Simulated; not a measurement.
# HfTe2 (model cell, started as fluorite): following an unstable mode, part 2 of 2

Which phase does HfTe2 (model cell, started as fluorite) fall into along its unstable mode, and how much energy does it gain?

DFT PBEsol, scalar-relativistic, plane waves, PAW; PAW set soft_1.

So far, highest frequency on the path or at a solved wavevector (cm⁻¹): step 2 (response at finite wavevector) 145. Also lowest frequency on the path (cm⁻¹): step 2 -108.

The structure was built from a prototype and need not be the compound's stable phase.

### Step 3. The mode frozen in, largest atomic shift 0 Å

The mode followed lies at q = (0.25, -0.5, -0.25) with frequency 25.8i cm⁻¹, one of the unstable modes though not the softest. At small amplitude the distorted cell has space group no. 142 by a symmetry search on the positions. The undistorted cell that holds it gives the zero of energy on the same k mesh.

System of this step: HfTe2 (model cell, started as fluorite). The structure is cubic, space group Fm-3m (No. 225). The conventional cell has a = 6.988 Å, b = 6.988 Å, c = 6.988 Å, α = 90.00°, β = 90.00°, γ = 90.00°. Nearest to Hf lie 8 Te at 3.03 Å. Nearest to Te lie 4 Hf at 3.03 Å. Farther neighbours and most contacts between anions are not listed.

The input, input.yaml:

```yaml
crystal:
  lattice:
    - [0.0, 0.0, -6.9883849353]
    - [6.9883849353, 0.0, 0.0]
    - [3.4941924676, -6.9883849353, -3.4941924676]
  atoms:
    - { symbol: Hf, position: [0.5, 0.5, 0.0] }
    - { symbol: Hf, position: [0.0, 0.0, 0.0] }
    - { symbol: Hf, position: [0.25, 0.75, 0.5] }
    - { symbol: Hf, position: [0.75, 0.25, 0.5] }
    - { symbol: Te, position: [0.625, 0.625, 0.25] }
    - { symbol: Te, position: [0.125, 0.125, 0.25] }
    - { symbol: Te, position: [0.375, 0.875, 0.75] }
    - { symbol: Te, position: [0.875, 0.375, 0.75] }
    - { symbol: Te, position: [0.375, 0.375, 0.75] }
    - { symbol: Te, position: [0.875, 0.875, 0.75] }
    - { symbol: Te, position: [0.125, 0.625, 0.25] }
    - { symbol: Te, position: [0.625, 0.125, 0.25] }
kpoints:
  mp_grid: { grid: [6, 6, 6] }
hamiltonian:
  xc: pbesol
  pseudopotentials: { kind: paw, paw: { folder: soft_1 }, xc_functional: pbe }
scf:
  occupations: { method: methfessel_paxton, width: 0.2 }
output:
  forces: true
  stress: true
  eigenvalues: true
```

On the command line:

```sh
dft run input.yaml --threads 4 --pin off --max-ram 10240MiB --backend cpu --events-out ev --progress --plain --runs-dir out
```

Numbers of over 12 decimals in the logs are rounded to 6 here.

The program printed:

```text
[...]
Crystal: 12 atoms, lattice volume = 341.295 Å³
Basis set: ecut = 420 eV, 6643 PW (Γ), exchange–correlation on 96×96×120 points (8 copies of the dense FFT grid, shifted against one another)
Bands: 140, of which v1, the nominal top of the filled ones, is band 116 counted from 1 (115 counted from 0)
Symmetry: 64 space group operations
[...]
k-points: 30 of 216
[...]
k-point 0: bands = [... 112 lower, 11.8093, 11.8098, 12.2273, 12.2298, 12.5324, 12.5324, 13.0441, 13.0668, ... 20 higher]
  k-point 1: bands = [... 112 lower, 11.7888, 11.7888, 12.2141, 12.2141, 12.2735, 12.5238, 12.6617, 12.9740, ... 20 higher]
  k-point 2: bands = [... 112 lower, 11.6470, 11.6470, 11.6802, 11.6802, 11.7340, 12.3987, 12.5463, 12.7980, ... 20 higher]
  k-point 29: bands = [... 112 lower, 10.2073, 10.2073, 11.0899, 11.0899, 12.6139, 12.6139, 12.6316, 12.6316, ... 20 higher]
[key lines of the parts left out:]
SCF converged after 9 iterations
Free energy (F): -117613.092770 eV
Fermi energy:    12.327089 eV
P = ⅓ Tr σ = -0.0701 GPa (-0.701 kbar)
```

The job ended after 27 s (4 threads of Arm Neoverse V1, shared host; peak memory 1.8 GiB; 1.8 min of CPU time).

Numbers from this step:

```yaml
pressure: -0.07012 GPa
energy_from_the_undistorted_cell: 0 meV/atom
```

The run ends at a pressure of -0.07 GPa.

### Step 4. The mode frozen in, largest atomic shift 0.14 Å

The atoms are moved along the unstable eigenvector, the largest shift by 0.14 Å, with the cell fixed.

input.yaml, the sections that differ from step 3:

```yaml
crystal:
  lattice:
    - [0.0, 0.0, -6.9883849353]
    - [6.9883849353, 0.0, 0.0]
    - [3.4941924676, -6.9883849353, -3.4941924676]
  atoms:
    - { symbol: Hf, position: [0.5, 0.5, 0.0] }
    - { symbol: Hf, position: [0.0, 0.0, 0.0] }
    - { symbol: Hf, position: [0.25, 0.75, 0.5] }
    - { symbol: Hf, position: [0.75, 0.25, 0.5] }
    - { symbol: Te, position: [0.625, 0.6450332411, 0.25] }
    - { symbol: Te, position: [0.125, 0.1049667589, 0.25] }
    - { symbol: Te, position: [0.3549667589, 0.875, 0.75] }
    - { symbol: Te, position: [0.8950332411, 0.375, 0.75] }
    - { symbol: Te, position: [0.3950332411, 0.375, 0.75] }
    - { symbol: Te, position: [0.8549667589, 0.875, 0.75] }
    - { symbol: Te, position: [0.125, 0.6049667589, 0.25] }
    - { symbol: Te, position: [0.625, 0.1450332411, 0.25] }
# kpoints, hamiltonian, scf, output: as in step 3
```

The program printed:

```text
[...]
Crystal: 12 atoms, lattice volume = 341.295 Å³
Basis set: ecut = 420 eV, 6643 PW (Γ), exchange–correlation on 96×96×120 points (8 copies of the dense FFT grid, shifted against one another)
Bands: 140, of which v1, the nominal top of the filled ones, is band 116 counted from 1 (115 counted from 0)
Symmetry: 16 space group operations
[...]
k-points: 30 of 216
[...]
k-point 0: bands = [... 112 lower, 11.8318, 11.9103, 12.1203, 12.2487, 12.3517, 12.5115, 13.0131, 13.0340, ... 20 higher]
  k-point 1: bands = [... 112 lower, 11.8226, 11.8226, 11.9506, 12.1982, 12.2742, 12.4964, 12.7471, 12.9071, ... 20 higher]
  k-point 2: bands = [... 112 lower, 11.5338, 11.6452, 11.7394, 11.7394, 11.8045, 12.3344, 12.3640, 12.7364, ... 20 higher]
  k-point 29: bands = [... 112 lower, 10.2279, 10.2279, 11.0881, 11.0881, 12.5781, 12.5781, 12.6115, 12.6115, ... 20 higher]
[key lines of the parts left out:]
SCF converged after 9 iterations
Free energy (F): -117613.130319 eV
Fermi energy:    12.259694 eV
P = ⅓ Tr σ = 0.3525 GPa (3.525 kbar)
```

The job ended after 25 s (4 threads; peak memory 1.8 GiB; 100 s of CPU time).

Numbers from this step:

| Item | Value |
| --- | --- |
| pressure | 0.3525 GPa |
| energy from the undistorted cell | -3.002 meV/atom |

The energy, extrapolated to zero smearing, is -3.00 meV/atom against the undistorted cell.

The run ends at a pressure of 0.35 GPa, with forces up to 0.023 eV/Å.

### Step 5. Energy along the mode, all amplitudes (two of the runs are shown above)

An imaginary frequency means negative curvature, so the energy should fall and then rise again as anharmonic terms take over.

This step gave:

```
depth at the lowest point sampled  : 3.002 meV/atom
largest atomic shift at that point : 0.14 Å
```

Table of energy from the parent by largest atomic shift:

```csv
largest atomic shift (Å),energy from the parent (meV/atom)
0.000,0
0.040,-0.372
0.080,-1.34
0.140,-3.00
0.220,-0.745
0.320,14.5
```

Displacement at unit largest shift by atom:

```csv
atom,x (Å),y (Å),z (Å),size
Hf1,0.00,0.00,0.00,0.00
Hf2,0.00,0.00,0.00,0.00
Hf3,0.00,0.00,0.00,0.00
Hf4,0.00,0.00,0.00,0.00
Te5,1.00,0.00,0.00,1.00
Te6,-1.00,0.00,0.00,1.00
Te7,0.00,0.00,1.00,1.00
Te8,0.00,0.00,-1.00,1.00
Te9,0.00,0.00,-1.00,1.00
Te10,0.00,0.00,1.00,1.00
Te11,-1.00,0.00,0.00,1.00
Te12,1.00,0.00,0.00,1.00
```

The lowest of the steps tried is at 0.14 Å, 3.00 meV/atom below the parent; the bottom of the well need not coincide with a step.

### Step 6. Relaxing from the distorted cell

Starting from the lowest point found, all atoms and the cell are let go, so that strain and other modes of the same symmetry can join in.

input.yaml, as its differences from that of step 4:

```diff
@@ -29 +29,6 @@
   eigenvalues: true
+relax:
+  adjacent_minimum: "off"
+  f_tol: 0.002
+  max_steps: 120
+  cell: { stress_tol: 0.03 }
```

The program printed:

```text
[...]
Crystal: 12 atoms, lattice volume = 341.295 Å³
Basis set: ecut = 420 eV, 6643 PW (Γ), exchange–correlation on 96×96×120 points (8 copies of the dense FFT grid, shifted against one another)
Bands: 140, of which v1, the nominal top of the filled ones, is band 116 counted from 1 (115 counted from 0)
Symmetry: 16 space group operations
[...]
k-points: 30 of 216
[...]
SCF iter   1: F=—  HF=-117623.014693 eV  |F-HF|=—  |Δ(HF+E_count)|=         —  Δρ=7.97e-2  dr2=5.53e1  ethr=3.10e-3  ⟨swp⟩=5.9  Hψ=14501  notcnv=0
[...]
SCF iter   9: F=-117613.130319 eV  HF=-117613.130319 eV  |F-HF|=3.19e-8  |Δ(HF+E_count)|=   4.44e-8  S|Δr|=    0.00e0  Δρ=3.40e-6  dr2=4.09e-8  ethr=4.31e-11  ⟨swp⟩=12.2  Hψ=21449  notcnv=0
SCF 1 converged in 9 iterations: F = -117613.130319 eV  dr2 = 4.09e-8
[...]
relax step   1: F+E_penalty+E_count = -117613.13031851 eV  Δ(F+E_penalty+E_count) = +0.000e0 eV  max|allowed force component| = 2.256e-2 eV/Å  Δτ_max = 0.0000 Å  P = +0.352 GPa  Ω = 341.295 Å³  (9 SCF iters, dr2 threshold 1.00e-7 eV, accepted)
Crystal: 12 atoms, lattice volume = 345.084 Å³
Basis set: ecut = 420 eV, 6779 PW (Γ), exchange–correlation on 96×96×120 points (8 copies of the dense FFT grid, shifted against one another)
[...]
SCF iter   6: F=-117613.130943 eV  HF=-117613.130943 eV  |F-HF|=1.23e-8  |Δ(HF+E_count)|=   1.19e-7  S|Δr|=    0.00e0  Δρ=4.44e-6  dr2=4.34e-8  ethr=1.68e-10  ⟨swp⟩=6.1  Hψ=17542  notcnv=0
SCF 2 converged in 6 iterations: F = -117613.130943 eV  dr2 = 4.34e-8
relax step   2: F+E_penalty+E_count = -117613.13094259 eV  Δ(F+E_penalty+E_count) = -6.241e-4 eV  max|allowed force component| = 2.359e-2 eV/Å  Δτ_max = 0.0110 Å  P = -0.396 GPa  Ω = 345.084 Å³  energy of the carried Pulay correction = -7.783e-4 eV  (6 SCF iters, dr2 threshold 3.89e-7 eV, accepted)
Crystal: 12 atoms, lattice volume = 343.508 Å³
Basis set: ecut = 420 eV, 6651 PW (Γ), exchange–correlation on 96×96×120 points (8 copies of the dense FFT grid, shifted against one another)
[...]
SCF iter   5: F=-117613.133854 eV  HF=-117613.133854 eV  |F-HF|=7.26e-8  |Δ(HF+E_count)|=   1.11e-6  S|Δr|=    0.00e0  Δρ=6.84e-6  dr2=1.35e-7  ethr=2.31e-10  ⟨swp⟩=6.2  Hψ=16997  notcnv=0
SCF 3 converged in 5 iterations: F = -117613.133854 eV  dr2 = 1.35e-7
[...]
relax step   3: F+E_penalty+E_count = -117613.13385361 eV  Δ(F+E_penalty+E_count) = -2.911e-3 eV  max|allowed force component| = 1.507e-2 eV/Å  Δτ_max = 0.0018 Å  P = -0.058 GPa  Ω = 343.508 Å³  energy of the carried Pulay correction = -4.563e-4 eV  (5 SCF iters, dr2 threshold 5.36e-7 eV, accepted)
[...]
relax step   4: F+E_penalty+E_count = -117613.13450545 eV  Δ(F+E_penalty+E_count) = -6.518e-4 eV  max|allowed force component| = 1.409e-3 eV/Å  Δτ_max = 0.0094 Å  P = +0.001 GPa  Ω = 343.463 Å³  energy of the carried Pulay correction = -4.471e-4 eV  (5 SCF iters, dr2 threshold 1.42e-8 eV, accepted)
[...]
SCF iter   6: F=-117613.134946 eV  HF=-117613.134946 eV  |F-HF|=1.46e-11  |Δ(HF+E_count)|=   1.76e-9  S|Δr|=    0.00e0  Δρ=3.40e-8  dr2=3.05e-12  ethr=1.00e-12  ⟨swp⟩=6.9  Hψ=17826  notcnv=0
SCF 5 converged in 6 iterations: F = -117613.134946 eV  dr2 = 3.05e-12
relax step   5: F+E_penalty+E_count = -117613.13494577 eV  Δ(F+E_penalty+E_count) = -4.403e-4 eV  max|allowed force component| = 1.429e-3 eV/Å  Δτ_max = 0.0000 Å  P = +0.001 GPa  Ω = 343.463 Å³  stress off target by 1.10e-3 GPa  SCF on the basis re-selected at this cell (its energy is not comparable with the rows above)  (6 SCF iters)
basis re-selected at this cell: Δ(F+E_penalty+E_count) = -4.403e-4 eV, ΔP = +0.000 GPa vs the last step (what re-selecting the basis moved, of the pressure what is left beyond the Pulay correction that the steps carried, after the strain that the cell walked since its last selection, with what the two solves' SCF thresholds leave and, on support functions, any second-order correction that the steps lacked; it is no m [...]
SCF converged after 6 iterations
[...]
Free energy (F): -117613.134946 eV
[...]
Internal energy: -117613.153759 eV  (E = F + TS)
E sigma→0 (E₀):  -117613.139649 eV
Entropy (-TS):   0.018813 eV (1.568 meV/atom)
Fermi energy:    12.131573 eV
[...]
--- Forces (eV/Å), atoms counted from 1 ---
  atom   1  Hf    -0.00000000     0.00000000    -0.00000000
  atom   2  Hf     0.00000000    -0.00000000    -0.00000000
  atom   3  Hf     0.00000000    -0.00000000     0.00000000
  atom   4  Hf    -0.00000000     0.00000000     0.00000000
  atom   5  Te     0.00142902    -0.00000000    -0.00000000
  atom   6  Te    -0.00142902     0.00000000    -0.00000000
  atom   7  Te     0.00000000     0.00000000     0.00142902
  atom   8  Te    -0.00000000    -0.00000000    -0.00142902
  atom   9  Te    -0.00000000    -0.00000000    -0.00142902
  atom  10  Te     0.00000000     0.00000000     0.00142902
  atom  11  Te    -0.00142902     0.00000000     0.00000000
  atom  12  Te     0.00142902    -0.00000000     0.00000000
  max |Σ_I F_I| component: 1.39e-17 eV/Å
--- Stress (GPa, compression-positive) ---
        0.001102      -0.000000      -0.000000
       -0.000000       0.000487       0.000000
       -0.000000       0.000000       0.001102
  P = ⅓ Tr σ = 0.0009 GPa (0.009 kbar)
--- Band table (eV; the first three rows and the last of 30) ---
  k-point 0: bands = [... 112 lower, 11.7326, 11.8223, 11.9908, 12.1586, 12.1960, 12.4046, 12.8985, 12.9155, ... 20 higher]
  k-point 1: bands = [... 112 lower, 11.7265, 11.7265, 11.7861, 12.0935, 12.1804, 12.3448, 12.6766, 12.7884, ... 20 higher]
  k-point 2: bands = [... 112 lower, 11.3790, 11.5488, 11.6508, 11.6508, 11.7439, 12.1682, 12.2620, 12.6251, ... 20 higher]
  k-point 29: bands = [... 112 lower, 10.1357, 10.1357, 10.9802, 10.9802, 12.4687, 12.4687, 12.5062, 12.5062, ... 20 higher]
--- Relaxed structure (4 steps of the walk, 4 accepted, 1 SCFs on fresh bases) ---
  F+E_penalty+E_count = -117613.13494577 eV   max|allowed force component| = 1.429e-3 eV/Å   (the final SCF, on the basis selected at the relaxed cell)
  cell:  # Å, volume = 343.4633 Å³
    - [7.546612456171857e-19, -2.504869386101616e-11, -7.001981]
    - [7.001981, -2.5048693036761226e-11, -7.546612470341727e-19]
    - [3.500990, -7.005491, -3.500990]
  atoms:
    - { symbol: Hf, position: [0.500000, 0.5, 0] }
    - { symbol: Hf, position: [0, 0, 0] }
    - { symbol: Hf, position: [0.250000, 0.750000, 0.500000] }
    - { symbol: Hf, position: [0.75, 0.250000, 0.500000] }
    - { symbol: Te, position: [0.625, 0.648214, 0.25] }
    - { symbol: Te, position: [0.125000, 0.101786, 0.250000] }
    - { symbol: Te, position: [0.351786, 0.875000, 0.75] }
    - { symbol: Te, position: [0.898214, 0.375000, 0.750000] }
    - { symbol: Te, position: [0.398214, 0.375000, 0.750000] }
    - { symbol: Te, position: [0.851786, 0.875000, 0.750000] }
    - { symbol: Te, position: [0.125000, 0.601786, 0.250000] }
    - { symbol: Te, position: [0.625, 0.148214, 0.25] }
```

Run time: 2.2 min. Hardware: 4 threads; peak memory 1.8 GiB; 8.7 min of CPU time.

Relaxation path:

```csv
step,energy less that of the first step (eV),largest force component (eV/Å),pressure (GPa),volume (Å³)
1,0.0000,0.0226,0.35,341.30
2,-0.0006,0.0236,-0.40,345.08
3,-0.0035,0.0151,-0.06,343.51
4,-0.0042,0.0014,0.00,343.46
5*,-0.0046,0.0014,0.00,343.46
```

Relaxation steps marked * repeat the geometry before them on a plane-wave basis chosen anew for their cell, so energy and pressure can jump there.

Forces are held to the 16 operations that the run works with; a distortion that breaks them can't arise in this run.

```csv
"conventional cell, symmetrised",before,after,change
a (Å),6.988,7.002,+0.2 %
b (Å),6.988,7.002,+0.2 %
c (Å),13.977,14.011,+0.2 %
volume (Å³/atom),28.44,28.62,+0.6 %
```

The atoms that moved most (Å, as changes of fractional coordinates times the final cell):

```csv
atom,dx,dy,dz,length
Te12,0.022,0.000,0.000,0.022
Te10,0.000,0.000,0.022,0.022
Te8,0.000,0.000,-0.022,0.022
Te11,-0.022,0.000,0.000,0.022
Te6,-0.022,0.000,0.000,0.022
Te7,0.000,0.000,0.022,0.022
Te5,0.022,0.000,0.000,0.022
Te9,0.000,0.000,-0.022,0.022
```

Final coordinates:

```xyz
12
Lattice="0.0000 0.0000 -7.0020 7.0020 0.0000 0.0000 3.5010 -7.0055 -3.5010" Properties=species:S:1:pos:R:3 pbc="T T T"
Hf    3.5010    0.0000   -3.5010
Hf    0.0000    0.0000    0.0000
Hf    7.0020   -3.5027   -3.5010
Hf    3.5010   -3.5027   -7.0020
Te    5.4140   -1.7514   -5.2515
Te    1.5880   -1.7514   -1.7505
Te    8.7525   -5.2541   -5.0889
Te    5.2515   -5.2541   -8.9150
Te    5.2515   -5.2541   -5.4140
Te    8.7525   -5.2541   -8.5899
Te    5.0889   -1.7514   -1.7505
Te    1.9130   -1.7514   -5.2515
```

This step gave:

| Quantity | Value |
| --- | --- |
| pressure | 8.97e-4 GPa |
| volume per atom | 28.62 Å³ |

The distorted start has space group I4_1/acd; the relaxation ends in I4_1/acd.

### Step 7. The phases reached

The phases reached along the modes that were followed are set side by side.

Energies are those of the first relaxation, on the mesh of the frozen mode; space group, volume and gap are those of the last relaxation. Phases, by row:

```csv
mode frozen in,space group,energy from parent (meV/atom),volume (Å³/atom),gap on mesh (eV),lowest zone-centre optical mode (cm⁻¹),largest shift (Å)
parent,Fm-3m,0,28.44,0,–,–
"q = (0, -0.5, -0.5), 108i cm⁻¹",P4_2/nmc,-52.78,28.92,0,-31.4,0.311
"q = (0.25, -0.5, -0.25), 26i cm⁻¹",I4_1/acd,-3.35,28.62,0,–,0.163
```

### Step 8. Outcome

```
unstable mode of the parent                                                      : q = (0.25, -0.5, -0.25), 26i cm⁻¹
depth at the lowest point sampled                                                : 3.00 meV/atom
largest atomic shift at that point                                               : 0.14 Å
space group reached (within 0.01 Å)                                              : I4_1/acd
energy gained over the parent (first relaxation, on the mesh of the frozen mode) : 3.35 meV/atom
volume per atom, phase reached                                                   : 28.6 Å³
```

**Reading.** Along this mode the structure falls into I4_1/acd, 3.35 meV/atom below the parent. At the parent's cell the well is 3.002 meV/atom deep on the steps tried, with its lowest point at a shift of 0.14 Å. Relaxing atoms and cell changes the gain by +0.35 meV/atom against the lowest step (energies at zero smearing). The modes of the phase reached were not computed on this path. Of the 2 patterns followed to their end from this parent, this one ends 49.4 meV/atom above the lowest, P4_2/nmc. Each path keeps the symmetry of its pattern, so a lower phase may lie along a pattern not tried. With no gap, or one that is small against the smearing, the frequencies hang on the k mesh and the smearing, most of all near Kohn anomalies. Spin-orbit coupling is left out, which can matter for the heavy elements here. The PAW files were made for PBE and serve the other functionals too. The starting cell was built on a prototype and not taken from a measurement, so the phase need not exist.

[Logs are printed without paths, hosts, clocks, repeated set-up lines and the standing remarks that a program may print on its own settings, such as how far it seeks lower states.]

[Hosts, paths, dates, database ids (printed as entryN), source tags and the programs' standing remarks are cut or masked in the printed files.]
